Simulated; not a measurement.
# Amorphous Li3PO4: valence band and core levels, part 2 of 7

Aim: make a small model of amorphous Li3PO4 and see how disorder spreads its core levels and valence spectrum.

DFT, PBE, plane-wave PAW, default files, scalar-relativistic.

So far: The starting structure; Relaxation.

## (3) Dynamics at 2400 K

A short run with the thermostat set to 2400 K, starting from rest and too brief to equilibrate, lets the random network rearrange; the cutoff and mesh are cut down, since only a plausible structure is wanted. It starts from the last accepted geometry of the run before, which hadn't met its force target.

input.yaml

```yaml
crystal:
  lattice:
    - [7.0445875926, 0.0, 0.0]
    - [0.0, 7.0445875926, 0.0]
    - [0.0, 0.0, 7.0445875926]
  atoms:
    - { symbol: Li, position: [0.69688395, 0.77960689, 0.72787114] }
    - { symbol: Li, position: [0.27074232, 0.39270432, 0.79780923] }
    - { symbol: Li, position: [0.04885822, 0.7953374, 0.84271718] }
    - { symbol: Li, position: [0.40427164, 0.2689557, 0.22670554] }
    - { symbol: Li, position: [-0.00392841, 0.47865045, 0.49968007] }
    - { symbol: Li, position: [0.53525035, 0.90678552, 0.30139181] }
    - { symbol: Li, position: [0.89022032, 0.79336781, 0.17980144] }
    - { symbol: Li, position: [0.06958037, 0.13283276, 0.21435251] }
    - { symbol: Li, position: [0.60347081, 0.46447048, 0.91461607] }
    - { symbol: Li, position: [0.89592739, 0.10287345, 0.92629894] }
    - { symbol: Li, position: [0.24484272, 0.79166025, 0.15325894] }
    - { symbol: Li, position: [0.75502319, 0.12409697, 0.5645784] }
    - { symbol: P, position: [0.53420927, 0.54947475, 0.47191279] }
    - { symbol: P, position: [0.47995542, 1.04296425, -0.09227112] }
    - { symbol: P, position: [0.20643607, 0.96078513, 0.54346333] }
    - { symbol: P, position: [0.94717071, 0.4947137, 0.97135324] }
    - { symbol: O, position: [0.4327183, 0.25779408, -0.03916567] }
    - { symbol: O, position: [0.77402161, 0.8227576, 0.43539383] }
    - { symbol: O, position: [0.11541726, 0.54632027, 0.10216737] }
    - { symbol: O, position: [0.67836476, 0.03852944, 0.80247182] }
    - { symbol: O, position: [0.05454159, 0.94398372, 0.04259156] }
    - { symbol: O, position: [0.43039851, 0.6656252, 0.32148482] }
    - { symbol: O, position: [0.83540036, 0.32324972, 0.0451514] }
    - { symbol: O, position: [0.35297879, 1.02257838, 0.70770161] }
    - { symbol: O, position: [0.05321561, 0.14041645, 0.60310642] }
    - { symbol: O, position: [0.29932341, 0.0363621, 0.35482475] }
    - { symbol: O, position: [0.48855834, 0.6064541, 0.67928987] }
    - { symbol: O, position: [0.76119502, 0.60710736, 0.43873243] }
    - { symbol: O, position: [0.79890269, 0.66231897, 0.95494902] }
    - { symbol: O, position: [0.53192014, 0.33385673, 0.4461039] }
    - { symbol: O, position: [0.02546579, 0.47482638, 0.76461396] }
    - { symbol: O, position: [-0.0445508, 0.22187999, 0.43337725] }
kpoints:
  mp_grid: { grid: [1, 1, 1] }
scf:
  occupations: { method: fermi_dirac, width: 0.1 }
  n_extra_bands: 22
hamiltonian:
  xc: pbe
  pseudopotentials: { kind: paw }
output:
  forces: true
basis:
  ecutwfc: 320
md:
  timestep: 1.5
  n_steps: 150
  ensemble: nvt_langevin
  temperature: 2400
  seed: 1
```

The run is started by

```sh
$ dft run input.yaml --threads 3 --pin off --max-ram 8192MiB --backend cpu --events-out ev --progress --plain --runs-dir out
```

Numbers of over 12 decimals in the logs are rounded to 6 here.

Output:

```text
Warning: md: disabling space-group detection — thermal motion breaks the input geometry's symmetry, so no spatial operation reduces the k-mesh or symmetrises the density; time reversal is kept, so that k and −k are solved as one point where they differ and the mesh holds both, and exact exchange and, on two spinor components, a DFT+U term hold to it where the run has them: on two components no moment then forms, and  [...]
[...]
Crystal: 32 atoms, lattice volume = 349.596 Å³
Basis set: ecut = 320 eV, 4553 PW (Γ), exchange–correlation on 90×90×90 points (8 copies of the dense FFT grid, shifted against one another)
Bands: 98, of which v1, the nominal top of the filled ones, is band 76 counted from 1 (75 counted from 0)
Symmetry: 1 space group operations
k-points: 1
[...]
SCF iter   1: F=—  HF=-14573.004328 eV  |F-HF|=—  |Δ(HF+E_count)|=         —  Δρ=1.18e-2  dr2=1.64e-1  ethr=1.77e-3  ⟨swp⟩=8.0  Hψ=478  notcnv=0  defer=8
[...]
SCF iter  10: F=-14573.010218 eV  HF=-14573.010218 eV  |F-HF|=8.81e-9  |Δ(HF+E_count)|=   8.17e-8  Δρ=2.94e-6  dr2=3.00e-8  ethr=2.11e-11  ⟨swp⟩=5.0  Hψ=384  notcnv=0
SCF 1 converged in 10 iterations: F = -14573.010218 eV  dr2 = 3.00e-8
[...]
md step     0: t =     0.00 fs  T =     0.0 K  F+E_penalty+E_count = -14573.01021795 eV  E_kin = 0.000000 eV  (10 SCF iters)
[...]
SCF iter   7: F=-14573.006723 eV  HF=-14573.006723 eV  |F-HF|=9.68e-10  |Δ(HF+E_count)|=   5.64e-8  Δρ=2.91e-6  dr2=2.61e-8  ethr=2.11e-11  ⟨swp⟩=5.0  Hψ=319  notcnv=0
SCF 2 converged in 7 iterations: F = -14573.006723 eV  dr2 = 2.61e-8
md step     1: t =     1.50 fs  T =    73.4 K  F+E_penalty+E_count = -14573.00672259 eV  E_kin = 0.303695 eV  (7 SCF iters)
[...]
SCF iter   8: F=-14572.995081 eV  HF=-14572.995081 eV  |F-HF|=7.31e-9  |Δ(HF+E_count)|=   4.10e-8  Δρ=1.65e-6  dr2=9.90e-9  ethr=2.11e-11  ⟨swp⟩=6.0  Hψ=315  notcnv=0
SCF 3 converged in 8 iterations: F = -14572.995081 eV  dr2 = 9.90e-9
md step     2: t =     3.00 fs  T =   119.9 K  F+E_penalty+E_count = -14572.99508074 eV  E_kin = 0.495743 eV  (8 SCF iters)
[... from here on, the SCF cycles and remarks between the steps are left out ...]
md step     3: t =     4.50 fs  T =   153.5 K  F+E_penalty+E_count = -14572.96628727 eV  E_kin = 0.634777 eV  (8 SCF iters)
md step     4: t =     6.00 fs  T =   182.8 K  F+E_penalty+E_count = -14572.91733529 eV  E_kin = 0.756185 eV  (8 SCF iters)
md step     5: t =     7.50 fs  T =   227.0 K  F+E_penalty+E_count = -14572.85431377 eV  E_kin = 0.938864 eV  (8 SCF iters)
md step     6: t =     9.00 fs  T =   267.8 K  F+E_penalty+E_count = -14572.79024063 eV  E_kin = 1.107809 eV  (7 SCF iters)
md step     7: t =    10.50 fs  T =   300.8 K  F+E_penalty+E_count = -14572.72600889 eV  E_kin = 1.244376 eV  (8 SCF iters)
md step     8: t =    12.00 fs  T =   307.5 K  F+E_penalty+E_count = -14572.65408682 eV  E_kin = 1.271932 eV  (7 SCF iters)
md step     9: t =    13.50 fs  T =   386.5 K  F+E_penalty+E_count = -14572.58255535 eV  E_kin = 1.598493 eV  (8 SCF iters)
md step    10: t =    15.00 fs  T =   417.5 K  F+E_penalty+E_count = -14572.50196735 eV  E_kin = 1.726893 eV  (9 SCF iters)
md step    11: t =    16.50 fs  T =   470.5 K  F+E_penalty+E_count = -14572.41280954 eV  E_kin = 1.946284 eV  (7 SCF iters)
md step    12: t =    18.00 fs  T =   491.2 K  F+E_penalty+E_count = -14572.32077917 eV  E_kin = 2.031742 eV  (8 SCF iters)
md step    13: t =    19.50 fs  T =   590.4 K  F+E_penalty+E_count = -14572.22086759 eV  E_kin = 2.442208 eV  (8 SCF iters)
md step    14: t =    21.00 fs  T =   670.9 K  F+E_penalty+E_count = -14572.08876118 eV  E_kin = 2.774990 eV  (8 SCF iters)
md step    15: t =    22.50 fs  T =   671.9 K  F+E_penalty+E_count = -14571.93832976 eV  E_kin = 2.779317 eV  (8 SCF iters)
md step    16: t =    24.00 fs  T =   644.4 K  F+E_penalty+E_count = -14571.77849671 eV  E_kin = 2.665448 eV  (8 SCF iters)
md step    17: t =    25.50 fs  T =   661.1 K  F+E_penalty+E_count = -14571.60269459 eV  E_kin = 2.734693 eV  (8 SCF iters)
md step    18: t =    27.00 fs  T =   600.6 K  F+E_penalty+E_count = -14571.43505204 eV  E_kin = 2.484370 eV  (8 SCF iters)
md step    19: t =    28.50 fs  T =   684.7 K  F+E_penalty+E_count = -14571.30137753 eV  E_kin = 2.832279 eV  (8 SCF iters)
md step    20: t =    30.00 fs  T =   645.9 K  F+E_penalty+E_count = -14571.20877371 eV  E_kin = 2.671471 eV  (9 SCF iters)
md step    21: t =    31.50 fs  T =   693.5 K  F+E_penalty+E_count = -14571.14131394 eV  E_kin = 2.868352 eV  (8 SCF iters)
md step    22: t =    33.00 fs  T =   717.2 K  F+E_penalty+E_count = -14571.07032486 eV  E_kin = 2.966371 eV  (8 SCF iters)
md step    23: t =    34.50 fs  T =   703.8 K  F+E_penalty+E_count = -14570.99064300 eV  E_kin = 2.911247 eV  (8 SCF iters)
md step    24: t =    36.00 fs  T =   716.9 K  F+E_penalty+E_count = -14570.91908721 eV  E_kin = 2.965146 eV  (8 SCF iters)
md step    25: t =    37.50 fs  T =   775.6 K  F+E_penalty+E_count = -14570.84466587 eV  E_kin = 3.208223 eV  (8 SCF iters)
md step    26: t =    39.00 fs  T =   762.8 K  F+E_penalty+E_count = -14570.73644634 eV  E_kin = 3.155048 eV  (8 SCF iters)
md step    27: t =    40.50 fs  T =   851.6 K  F+E_penalty+E_count = -14570.62012549 eV  E_kin = 3.522554 eV  (8 SCF iters)
md step    28: t =    42.00 fs  T =   875.9 K  F+E_penalty+E_count = -14570.49723837 eV  E_kin = 3.623166 eV  (8 SCF iters)
md step    29: t =    43.50 fs  T =   929.5 K  F+E_penalty+E_count = -14570.38008316 eV  E_kin = 3.844593 eV  (8 SCF iters)
md step    30: t =    45.00 fs  T =   962.1 K  F+E_penalty+E_count = -14570.24089605 eV  E_kin = 3.979603 eV  (10 SCF iters)
md step    31: t =    46.50 fs  T =   923.4 K  F+E_penalty+E_count = -14570.08755399 eV  E_kin = 3.819501 eV  (8 SCF iters)
md step    32: t =    48.00 fs  T =   941.1 K  F+E_penalty+E_count = -14569.94681827 eV  E_kin = 3.892691 eV  (8 SCF iters)
md step    33: t =    49.50 fs  T =   861.6 K  F+E_penalty+E_count = -14569.78667325 eV  E_kin = 3.563783 eV  (8 SCF iters)
md step    34: t =    51.00 fs  T =   882.5 K  F+E_penalty+E_count = -14569.61962008 eV  E_kin = 3.650463 eV  (7 SCF iters)
md step    35: t =    52.50 fs  T =   886.1 K  F+E_penalty+E_count = -14569.44909656 eV  E_kin = 3.665358 eV  (8 SCF iters)
md step    36: t =    54.00 fs  T =   965.4 K  F+E_penalty+E_count = -14569.26517689 eV  E_kin = 3.993386 eV  (8 SCF iters)
md step    37: t =    55.50 fs  T =   931.2 K  F+E_penalty+E_count = -14569.08180407 eV  E_kin = 3.851756 eV  (8 SCF iters)
md step    38: t =    57.00 fs  T =   946.3 K  F+E_penalty+E_count = -14568.91228347 eV  E_kin = 3.914028 eV  (8 SCF iters)
md step    39: t =    58.50 fs  T =   993.7 K  F+E_penalty+E_count = -14568.75789996 eV  E_kin = 4.110415 eV  (8 SCF iters)
[...]
md step    57: t =    85.50 fs  T =  1276.2 K  F+E_penalty+E_count = -14568.62757601 eV  E_kin = 5.278872 eV  (8 SCF iters)
md step    58: t =    87.00 fs  T =  1356.6 K  F+E_penalty+E_count = -14568.82901695 eV  E_kin = 5.611480 eV  (8 SCF iters)
md step    59: t =    88.50 fs  T =  1289.5 K  F+E_penalty+E_count = -14569.04280005 eV  E_kin = 5.333707 eV  (8 SCF iters)
md step    60: t =    90.00 fs  T =  1334.3 K  F+E_penalty+E_count = -14569.22348531 eV  E_kin = 5.519039 eV  (10 SCF iters)
md step    61: t =    91.50 fs  T =  1457.5 K  F+E_penalty+E_count = -14569.32232282 eV  E_kin = 6.028816 eV  (8 SCF iters)
md step    62: t =    93.00 fs  T =  1447.5 K  F+E_penalty+E_count = -14569.28966834 eV  E_kin = 5.987148 eV  (8 SCF iters)
md step    63: t =    94.50 fs  T =  1436.5 K  F+E_penalty+E_count = -14569.15254233 eV  E_kin = 5.941814 eV  (8 SCF iters)
md step    64: t =    96.00 fs  T =  1457.1 K  F+E_penalty+E_count = -14568.97433141 eV  E_kin = 6.026989 eV  (8 SCF iters)
md step    65: t =    97.50 fs  T =  1327.5 K  F+E_penalty+E_count = -14568.81521258 eV  E_kin = 5.491086 eV  (8 SCF iters)
md step    66: t =    99.00 fs  T =  1294.1 K  F+E_penalty+E_count = -14568.70741188 eV  E_kin = 5.352706 eV  (8 SCF iters)
md step    67: t =   100.50 fs  T =  1291.4 K  F+E_penalty+E_count = -14568.65986614 eV  E_kin = 5.341633 eV  (8 SCF iters)
SCF iter   1: F=—  HF=-14568.708771 eV  |F-HF|=—  |Δ(HF+E_count)|=         —  Δρ=1.17e-3  dr2=2.16e-3  ethr=1.10e-5  ⟨swp⟩=6.0  Hψ=292  notcnv=0  defer=10
[...]
SCF iter   8: F=-14568.708544 eV  HF=-14568.708544 eV  |F-HF|=2.59e-9  |Δ(HF+E_count)|=   1.98e-9  Δρ=1.62e-6  dr2=8.92e-9  ethr=2.11e-11  ⟨swp⟩=5.0  Hψ=308  notcnv=0
SCF 69 converged in 8 iterations: F = -14568.708544 eV  dr2 = 8.92e-9
md step    68: t =   102.00 fs  T =  1303.0 K  F+E_penalty+E_count = -14568.70854403 eV  E_kin = 5.389462 eV  (8 SCF iters)
SCF iter   1: F=—  HF=-14568.804939 eV  |F-HF|=—  |Δ(HF+E_count)|=         —  Δρ=1.12e-3  dr2=2.31e-3  ethr=1.42e-5  ⟨swp⟩=6.0  Hψ=284  notcnv=0  defer=10
[...]
SCF iter   2: F=—  HF=-14568.804871 eV  |F-HF|=—  |Δ(HF+E_count)|=   6.79e-5  Δρ=5.31e-4  dr2=4.34e-4  ethr=1.52e-6  ⟨swp⟩=2.0  Hψ
```

Run time: 2.5 min. Hardware: 3 threads of Intel Xeon at 2.80GHz (Skylake/Cascade Lake), shared host; peak memory 0.42 GiB.

In the SCF lines HF is the Harris–Foulkes energy and dr2 the Hartree energy of the density residual, in eV; the loop may stop once dr2 is under the threshold and the program's other checks hold. Hψ counts applications of the Hamiltonian.

Rows from the run:

```
time (fs)  T (K)  potential (meV/atom)
      0.0      0                   0.0
     15.0    417                  15.9
     30.0    646                  56.3
     45.0    962                  86.5
     60.0    999                 135.7
     75.0   1116                 142.0
     90.0   1334                 118.3
    105.0   1404                 128.9
    120.0   1450                 164.6
    135.0   1735                 175.9
    150.0   1887                 198.2
    165.0   2180                 200.1
    180.0   1783                 222.5
    195.0   2120                 218.6
    210.0   2199                 204.0
    225.0   1827                 257.9
```

Mean square displacement at the end: Li 1.2 Å², P 0.22 Å², O 0.81 Å².

Positions (Å) and forces (eV/Å) at 225.0 fs:

```xyz
32
Lattice="7.045 0.000 0.000 0.000 7.045 0.000 0.000 0.000 7.045" Properties=species:S:1:pos:R:3:forces:R:3 pbc="T T T"
Li    4.527    5.080    5.025    1.239   -0.067   -0.235
Li    2.501    3.777    4.891   -1.867   -0.229    1.496
Li    1.067    5.599    7.347   -0.671    1.505   -0.452
Li    1.548    1.653    0.953   -0.631   -0.434    0.429
Li   -0.144    3.625    3.578    0.788   -0.193   -0.272
Li    3.527    6.999    2.737    0.891   -0.189   -0.210
Li    6.236    5.483    1.438   -0.455    0.276    0.037
Li   -0.251    1.385    1.635   -4.622   -0.405   -2.023
Li    4.303    2.307    7.073    1.852    1.356    0.698
Li    6.209    0.032    6.312    0.024    0.198   -0.343
Li    2.184    4.123    1.435   -0.124    0.102    1.120
Li    5.321    1.289    4.787    0.361    0.234   -0.124
P     3.755    2.852    3.151   -2.267    3.059   -7.443
P     3.218    6.946   -0.379    0.534   -1.372   -3.301
P     0.971    6.469    3.975   -2.444   -0.023    0.679
P     6.556    3.494    6.594    2.956   -3.276    2.438
O     2.986    1.373   -0.111   -1.722    0.188   -0.160
O     5.338    5.071    3.003    0.017    0.600    1.544
O     0.385    3.875    0.870    0.670    0.248    0.155
O     4.390   -0.208    5.502   -1.426    0.283    1.445
O    -0.241    7.117    0.818    1.738   -4.675   -0.874
O     2.312    3.542    3.240    2.095   -0.634   -2.742
O     6.041    2.000   -0.425   -0.483    1.370   -0.649
O     1.776    6.587    5.473    0.068   -0.233   -0.560
O    -0.275    0.381    3.691    1.778   -0.378    1.194
O     1.863   -0.630    2.745    0.925    0.004   -0.047
O     4.041    2.791    4.570    3.278   -0.668    4.508
O     4.594    4.222    2.090   -1.754   -2.813    1.996
O     5.379    4.387    6.805   -2.177    1.893   -2.320
O     4.144    1.731    2.143   -0.933    0.578    2.332
O     0.658    3.444    5.600    0.214    1.421   -2.422
O     0.529    2.018    2.705    2.151    2.277    4.109
```

The pair distribution g(r) has structure finer than the step of the table below, so its rows give means over 0.2 Å, whole bins alone (the curve runs from 0.0308 to 4.90 Å). Peaks (Å: height): O–O 2.43: 2.75, 2.56: 1.89, 2.93: 2.21, 3.17: 2.06; O–Li 1.63: 2.53, 1.82: 2.67, 2.19: 2.15, 4.22: 1.68; O–P 1.57: 12.5, 1.94: 2.57, 3.98: 2.12; Li–Li 2.25: 1.86, 2.93: 2.56, 3.36: 1.39, 3.67: 1.51; Li–P 2.80: 3.14, 2.93: 3.29, 3.05: 2.65, 3.24: 3.37.

From the last frames. The pair distribution g(r) by r; means over each step:

```
r (Å)    O–O    O–Li     O–P   Li–Li   Li–P
  1.2      0       0       0       0      0
  1.4  0.337  0.0727    2.35       0      0
  1.6  0.160    1.40    7.98       0      0
  1.8      0    2.18   0.794  0.0104      0
  2.0  0.235    1.75   0.742   0.278      0
  2.2  0.142    1.69       0    1.02  0.429
  2.4   1.29   0.804       0   0.801  0.300
  2.6   1.49   0.591  0.0629   0.554   1.42
  2.8   1.27   0.870   0.254    1.16   2.54
  3.0   1.42   0.750   0.352    1.93   2.46
  3.2   1.32    1.04   0.732    1.37   2.21
  3.4  0.889   0.828    1.05    1.21   1.61
  3.6  0.895   0.991   0.968   0.836   1.06
  3.8   1.20    1.10   0.900   0.710   1.10
  4.0  0.763    1.06    1.66   0.717   1.12
  4.2  0.698    1.28    1.50   0.757  0.377
  4.4  0.783    1.11    1.27   0.715  0.588
  4.6   1.09    1.16    1.42    1.02  0.390
  4.8  0.972   0.944   0.993   0.705  0.875
```

Beyond half the shortest lattice vector, 3.5 Å, g(r) counts periodic images.

Numbers from this step:

```
free energy             : -14564.7587 eV
energy at zero smearing : -14564.7182 eV
smearing term TS        : 0.08099 eV
Fermi energy            : 4.870 eV
gap by band count       : 0.6209 eV
symmetry operations     : 1
```

(Continued in part 3 of 7.)

[Logs are printed without paths, hosts, clocks, repeated set-up lines and the standing remarks that a program may print on its own settings, such as how far it seeks lower states.]

[Hosts, paths, dates, database ids (printed as entryN), source tags and the programs' standing remarks are cut or masked in the printed files.]

[Maps of the electrostatic potential energy from the program leave out the sawtooth potential of an applied field or a dipole correction, so their vacuum need not be flat; work functions include it.]
